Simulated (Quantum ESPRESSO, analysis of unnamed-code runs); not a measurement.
Computed results, one entry a study.

Vibrations at H_C in SiC (F-43m) from displaced atoms (Quantum ESPRESSO). The cell holds 32 atoms: 16 Si, 15 C and 1 H. Its edges and angles: a = 7.583 Å, b = 7.583 Å, c = 7.583 Å, α = 109.5°, β = 109.5°, γ = 109.5°. It derives from SiC. Nearest the centre at fractional (0.500, 0.250, 0.500): H26 at 0.40 Å, Si15 at 2.00 Å, Si10 at 2.34 Å, Si9 at 2.34 Å, Si6 at 2.34 Å, C32 at 3.08 Å, C31 at 3.09 Å, C19 at 3.10 Å. The calculation used Quantum ESPRESSO plane-wave DFT, PBE, GBRV 1.5 PBE potentials; relaxation of all atoms of a defect supercell at fixed charge in a uniform background (and 2 further levels or steps) in Quantum ESPRESSO 7.5 and analysis of the unnamed code runs 0.2.0, with cutoff 612.256 eV, 71 bands, valence H: 1.0, Si: 4.0, C: 4.0 e, potential kinds H: us, Si: us, C: us in one of its runs. The atoms displaced is 5 and the highest modes are 1504, 772, 744, 559 cm⁻¹. The highest mode lies on are H26, share 0.98. It took 31 runs, 11 min in all on 4 MPI ranks of Arm Neoverse V1, shared host (the runs of this entry). The highest mode lies at 1504 cm⁻¹, with a share of 0.98 on H26. In the relaxed cell the nearest neighbours of H26 are Si15 at 1.60 Å, Si9 at 2.48 Å and Si10 at 2.50 Å. The program's warnings: negative rho. Limits: harmonic modes at zero temperature, one cell at the zone centre, and PBE's own bond lengths, which move frequencies by a few per cent; hydrogen in a bridge or a short hydrogen bond is strongly anharmonic, and modes on the outer displaced atoms depend on the cut.

[Hosts, paths, dates, database ids (printed as entryN), source tags and the programs' standing remarks are cut or masked in the printed files.]
